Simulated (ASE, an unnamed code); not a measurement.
# C(110) slab, H on the bottom face (90 atoms): support functions against a reference, part 2 of 2

Aim: test how closely localised support functions follow the reference on C(110) slab, H on the bottom face (90 atoms), and at what cost. A setting counts as converged where the r.m.s. difference of forces stays under 1 % of the r.m.s. force.

unnamed code; Kohn-Sham DFT, LDA, PAW (set soft_2), plane waves.

The cell: 60 C and 30 H. Beside vacuum, support functions can miss their usual error bounds without a warning. The main run has no spin polarisation. Only the Γ point is sampled, in a cell whose shortest periodic width is 11 Å.

So far: The starting structure; Plane-wave single point.

### Step 2. Plane-wave single point (continued)

Electrostatic potential energy in the cb plane at fractional x = 0.000, with atoms of C and H within 0.2 Å of it. With pseudopotentials it is smooth inside the atoms' cores, unlike the true potential.

Ten even steps from '0' (-45 eV) to '9' (5 eV), each cell a mean:
```
9999999999999999888986102799999999999999
9999999999999999999998768999999999999999
9999999999999999999999999999999999999999
9999999999999999998889999999999999999999
9999999999999999985347999999999999999999
9999999999999999871004889999999999999999
9999999999999998522015325899999999999999
9999999999999998416775001799999999999999
9999999999999999889987103899999999999999
9999999999999999999998778999999999999999
9999999999999999999999999999999999999999
9999999999999999998888999999999999999999
9999999999999999986347999999999999999999
9999999999999999871004889999999999999999
9999999999999998632014435899999999999999
9999999999999998316665001799999999999999
9999999999999999888986102799999999999999
9999999999999999999998778999999999999999
9999999999999999999999999999999999999999
9999999999999999998889999999999999999999
9999999999999999985347999999999999999999
9999999999999999871004889999999999999999
9999999999999998522015436899999999999999
9999999999999998416664001799999999999999
```
Columns run along c (14.2 Å; values clipped at the 3rd and 97th percentile), rows up along b (10.7 Å). Atoms in or near the plane, at fractional coordinates: C at (0.49, 0.09), C at (0.58, 0.00), C at (0.49, 0.42), C at (0.58, 0.34), C at (0.49, 0.75), C at (0.58, 0.67), H at (0.43, 0.03), H at (0.42, 0.36), H at (0.42, 0.69).

Mean Löwdin charges: C -0.04, H +0.15 e (they miss 0.82 % of the electrons, so they add up to more than the cell's charge). Charges this small depend on the projection, at times even in sign. The largest share in the top eV of filled states is C p (87 % of the projected weight), and in the lowest eV of empty states C p (83 % of the projected weight). The potential slopes across the vacuum by 0.28 eV/Å: the slab bears a dipole, and with periodic images along the normal there is no flat vacuum level to read.

### Step 3. Structure statistics

These statistics describe the geometry on which the runs were made.

Normalised to the volume that the atoms fill. g(r), total and by pair (bins of 0.1 Å):

| r (Å) | total | C-C | C-H | H-H |
| --- | --- | --- | --- | --- |
| 0.95 | 0.00 | 0.00 | 0.00 | 0.00 |
| 1.05 | 1.85 | 0.00 | 4.17 | 0.00 |
| 1.15 | 0.97 | 0.00 | 2.19 | 0.00 |
| 1.25 | 0.00 | 0.00 | 0.00 | 0.00 |
| 1.35 | 0.00 | 0.00 | 0.00 | 0.00 |
| 1.45 | 0.36 | 0.81 | 0.00 | 0.00 |
| 1.55 | 3.71 | 8.34 | 0.00 | 0.00 |
| 1.65 | 0.17 | 0.38 | 0.00 | 0.00 |
| 1.75 | 0.00 | 0.00 | 0.00 | 0.00 |
| 1.85 | 0.61 | 0.00 | 0.00 | 5.49 |
| 1.95 | 0.33 | 0.00 | 0.00 | 2.97 |
| 2.05 | 0.03 | 0.00 | 0.06 | 0.00 |
| 2.15 | 1.76 | 0.00 | 3.95 | 0.00 |
| 2.25 | 0.36 | 0.00 | 0.82 | 0.00 |
| 2.35 | 0.00 | 0.00 | 0.00 | 0.00 |
| 2.45 | 1.21 | 1.74 | 0.00 | 3.96 |
| 2.55 | 3.96 | 5.40 | 2.09 | 5.65 |
| 2.65 | 0.19 | 0.00 | 0.43 | 0.00 |
| 2.75 | 1.60 | 0.00 | 3.61 | 0.00 |
| 2.85 | 0.17 | 0.18 | 0.19 | 0.00 |
| 2.95 | 1.69 | 3.80 | 0.00 | 0.00 |
| 3.05 | 0.46 | 0.36 | 0.68 | 0.00 |
| 3.15 | 0.06 | 0.00 | 0.13 | 0.00 |
| 3.25 | 0.12 | 0.00 | 0.26 | 0.00 |
| 3.35 | 0.49 | 0.00 | 1.11 | 0.00 |
| 3.45 | 0.45 | 0.00 | 0.99 | 0.08 |
| 3.55 | 0.81 | 1.04 | 0.26 | 2.07 |
| 3.65 | 0.09 | 0.15 | 0.00 | 0.23 |
| 3.75 | 0.00 | 0.00 | 0.00 | 0.00 |
| 3.85 | 0.60 | 1.30 | 0.05 | 0.00 |
| 3.95 | 0.89 | 0.70 | 1.24 | 0.19 |
| 4.05 | 0.25 | 0.00 | 0.16 | 1.60 |
| 4.15 | 0.30 | 0.00 | 0.67 | 0.06 |
| 4.25 | 0.26 | 0.06 | 0.47 | 0.22 |
| 4.35 | 2.01 | 2.60 | 0.86 | 4.19 |
| 4.45 | 0.59 | 0.52 | 0.73 | 0.36 |
| 4.55 | 0.30 | 0.22 | 0.47 | 0.00 |
| 4.65 | 0.88 | 1.52 | 0.46 | 0.00 |
| 4.75 | 0.11 | 0.02 | 0.23 | 0.00 |
| 4.85 | 0.00 | 0.00 | 0.00 | 0.00 |
| 4.95 | 0.43 | 0.04 | 0.91 | 0.04 |
| 5.05 | 0.75 | 0.53 | 0.85 | 1.27 |
| 5.15 | 0.38 | 0.03 | 0.56 | 1.03 |
| 5.25 | 0.49 | 0.85 | 0.25 | 0.00 |

Bonds by pair of elements; cutoffs follow the first minimum of g(r), held within bounds set by covalent radii, and pairs that aren't listed don't count as bonded:

| pair A-B | cutoff (Å) | bonds | mean length (Å) | spread (Å) | shortest (Å) | B about A | A about B |
| --- | --- | --- | --- | --- | --- | --- | --- |
| C-C | 1.85 | 90 | 1.55 | 0.032 | 1.47 | 3 | 3 |
| C-H | 1.34 | 30 | 1.09 | 0.026 | 1.03 | 0.5 | 1 |

How many atoms have how many bonded neighbours:

| element | mean | 1 | 3 | 4 |
| --- | --- | --- | --- | --- |
| C | 3.5 | 0 | 30 | 30 |
| H | 1 | 30 | 0 | 0 |

Bond angles (no mean is given where the spread exceeds 20°):

| angle | count | mean (°) | spread (°) |
| --- | --- | --- | --- |
| C-C-C | 180 | 109 | 1.6 |
| C-C-H | 90 | 110 | 2.3 |

Bond length by coordination (bonds to H left out):

| element | coordination | atoms | mean bond length (Å) |
| --- | --- | --- | --- |
| C | 3 | 30 | 1.55 |
| C | 4 | 30 | 1.55 |

For some of the pairs, g(r) has its first main peak near 1.54 Å (C-C), 1.09 Å (C-H) and 1.89 Å (H-H). By these cutoffs 50 % of C atoms have 3 and as many 4 and all H atoms have 1 bonded neighbour. The C-C-C angle averages 109° with a spread of 1.6°.

Local excerpt of 11 atoms (numbers count through the whole input) about C28, picked at random; x, y, z are measured from there.

| atom | x | y | z | distance (Å) | bonds | Löwdin charge (e) | Fx | Fy | Fz (eV/Å) |
| --- | --- | --- | --- | --- | --- | --- | --- | --- | --- |
| C28 | 0.00 | 0.00 | 0.00 | 0.00 | 3 | 0.01 | 1.72 | 4.59 | -2.09 |
| C31 | -1.21 | 0.90 | -0.01 | 1.51 | 3 | 0.03 | -0.58 | -4.44 | -1.66 |
| C25 | 0.06 | -0.88 | -1.26 | 1.54 | 4 | -0.09 | -0.46 | -3.13 | 1.23 |
| C43 | 1.33 | 0.91 | -0.01 | 1.61 | 3 | 0.01 | -0.50 | -4.83 | -2.14 |
| H73 | 0.04 | -0.27 | -2.22 | 2.23 | 1 | 0.14 | -0.01 | -0.08 | 0.44 |
| C16 | -2.44 | 0.02 | 0.00 | 2.44 | 3 | 0.00 | -1.03 | 4.30 | -2.66 |
| C30 | -1.24 | 1.78 | -1.27 | 2.51 | 4 | -0.10 | 0.97 | 3.19 | 2.06 |
| C14 | -1.20 | -1.84 | -1.27 | 2.53 | 4 | -0.10 | -0.66 | 4.21 | 1.59 |
| C42 | 1.35 | 1.76 | -1.29 | 2.57 | 4 | -0.10 | -1.30 | 3.37 | 2.07 |
| C26 | 1.31 | -1.80 | -1.30 | 2.58 | 4 | -0.09 | 0.36 | 3.25 | 2.51 |
| C40 | 2.59 | -0.01 | -0.07 | 2.59 | 3 | 0.02 | -0.56 | 4.40 | -1.39 |

The column of bonds counts only the pairs C-C within 1.85 Å, C-H within 1.34 Å; other neighbours, such as metal atoms beside each other in a compound, aren't counted, and periodic images can show an atom twice.

### Step 4. Support functions medium

With localised support functions most steps grow linearly with size, though the diagonalisation grows faster unless the density matrix is cut; this run measures error and cost at this size.

This step: Kohn-Sham DFT, LDA, PAW (set soft_2), localised support functions (medium) (unnamed code).

input.yaml

```yaml
crystal:
  lattice:
    - [12.61125, 0.0, 0.0]
    - [0.0, 10.701, 0.0]
    - [0.0, 0.0, 14.15111]
  atoms:
    [... the 90 atom lines of step 2 ...]
kpoints:
  mp_grid: { grid: [1, 1, 1] }
hamiltonian:
  xc: lda
scf:
  occupations: { method: fermi_dirac, width: 0.05 }
  eigensolver: { kind: { support_functions: { accuracy: medium } } }
  mixing: { beta: 0.4 }
  max_iter: 150
output:
  forces: true
  eigenvalues: true
```

The run is started by

```console
> dft run input.yaml --threads 8 --pin off --max-ram 15872MiB --backend cpu --events-out ev --progress --plain --runs-dir out
```

Numbers of over 12 decimals in the logs are rounded to 6 here.

Log:

```text
Warning: scf.eigensolver.kind.support_functions: disabling space-group detection — the functions' gradient is summed over unrotated k-points, so no spatial operation reduces the k-mesh or symmetrises the density; time reversal is kept, so that k and −k are solved as one point where they differ and the mesh holds both, and exact exchange and, on two spinor components, a DFT+U term hold to it where the run has them: [...]
settings of this run that can trade accuracy for cost: scf.eigensolver.kind.support_functions [...]
[...]
Crystal: 90 atoms, lattice volume = 1909.735 Å³
Basis set: ecut = 420 eV, 37391 PW (Γ)
Bands: 162, of which v1, the nominal top of the filled ones, is band 135 counted from 1 (134 counted from 0)
Symmetry: 1 space group operations
k-points: 1
[...]
SCF iter   1: F=—  HF=-15002.258705 eV  |F-HF|=—  |Δ(HF+E_count)|=         —  Δρ=6.62e-2  dr2=9.25e1  ethr=1.00e-1
[...]
SCF iter  18: F=-14985.979056 eV  HF=-14985.979055 eV  |F-HF|=9.46e-7  |Δ(HF+E_count)|=   1.46e-6  Δρ=3.51e-6  dr2=8.74e-7  ethr=1.16e-9
SCF 1 converged in 18 iterations: F = -14985.980768 eV  dr2 = 8.74e-7
[...]
SCF converged after 18 iterations
Stability not checked: this state was not tested for a lower state beside it, because the mixer in use, unlike msr1, does not test its closes by its own steps (another_mixer; see scf.mixing.algorithm and scf.lower_state_search)
Free energy (F): -14985.980768 eV
[...]
Internal energy: -14985.976784 eV  (E = F + TS)
E sigma→0 (E₀):  -14985.978776 eV
Entropy (-TS):   -0.003984 eV (-0.044 meV/atom)
Fermi energy:    -1.290509 eV
[...]
--- Forces (eV/Å), atoms counted from 1 ---
  atom   1  C     -0.24517085    -1.46346789     2.64701060
  atom   2  C      0.70855700     2.48111432     3.29599748
  atom   3  C     -0.41313572    -4.14018896    -1.57096982
  atom   4  C      0.25812263     3.73360998    -2.11434153
  atom   5  C     -1.36263368    -3.22973679     2.79398490
  atom   6  C      0.75749738     0.44383638     1.09338611
  atom   7  C     -0.71265553    -4.35545605    -1.97190116
  atom   8  C     -0.53283829     5.21344198    -1.06305580
  atom   9  C      1.43509228    -3.22969085     1.28194230
  atom  10  C     -2.21104492     1.89593340     1.39210472
  atom  11  C     -0.41972233    -4.96763528    -1.71866937
  atom  12  C      0.71104021     5.90489999    -0.97536977
  atom  13  C      0.81673373    -2.75225797     3.77934976
  atom  14  C     -0.65930258     4.20296027     1.58198853
[...]
atom  89  H      0.02057724     0.74614484    -0.84684791
  atom  90  H     -0.09506964    -0.47296658    -0.75407463
  max |Σ_I F_I| component: 5.16e-3 eV/Å
--- Band table (eV) ---
[...]
```

The job ended after 49 s (8 threads of Arm Neoverse V1, shared host; peak memory 2.9 GiB; 6.3 min of CPU time).

The program notes that the band table was not solved further than the SCF left it and it switched symmetry off.

Keys that differ from the reference: support_functions.accuracy = "medium", scf.max_iter = 150 and scf.mixing.beta = 0.4.

Forces differ from the reference by 5.0 meV/Å r.m.s., 0.23 % of their size, well within a tolerance of 1 %; the energy by -4.3 meV/atom. It took 49 s and 18 cycles; the reference's time can't be set against it, since the two runs asked for unlike analyses.

### Step 5. All settings compared

Differences are against the plane-wave reference (Kohn-Sham DFT, LDA, PAW (set soft_2), plane waves), whose r.m.s. force component is 2.16 eV/Å. Energies are set beside the reference only for runs with its functional, potentials and electron count. Times are for 8 threads of Arm Neoverse V1, shared host. The reference's time includes the DOS and grids, which some other runs skip.

| run | Δ force, r.m.s. (meV/Å) | share of r.m.s. force (%) | Δ energy (meV/atom) | Δ gap (eV) | cycles | time | host memory (GiB) |
| --- | --- | --- | --- | --- | --- | --- | --- |
| reference | - | - | - | - | 18 | 12 s | 1.5 |
| support functions medium | 4.97 | 0.231 | -4.27 | 0 | 18 | 49 s | 2.9 |

### Step 6. Outcome

```
free energy per atom                             : -166.5066 eV/atom
r.m.s. force component                           : 2.156 eV/Å
gap (highest filled to lowest empty level) : 0.7144 eV
wall time of the 2 DFT runs                      : 61 s
```

Against plane waves at 420 eV, the forces differ by 5.0 meV/Å (0.23 %) with support functions medium. At 90 atoms the run with support functions medium takes roughly 4.1 times the time of plane waves (whose run also made extra analyses, so the like-for-like ratio is larger), in 18 SCF cycles against 18. Differences between support functions and plane waves include what basis error the plane-wave run still has.

The highest filled and lowest empty levels differ by 0.714 eV at Γ alone; the mesh holds the band edges only if they fold onto it, so the gap at this level can be narrower or closed, and states at the surface or the caps may set it. By these cutoffs 50 % of C atoms have 3 and as many 4 and all H atoms have 1 bonded neighbour.

**Limits.** The geometry was built by rule, was displaced at random and isn't relaxed at this level: its force components are 2.2 eV/Å r.m.s. The slab bears a dipole and has periodic images along its normal, so a spurious field crosses the vacuum.

[Logs are printed without paths, hosts, clocks, repeated set-up lines and the standing remarks that a program may print on its own settings, such as how far it seeks lower states.]

[Hosts, paths, dates, database ids (printed as entryN), source tags and the programs' standing remarks are cut or masked in the printed files.]
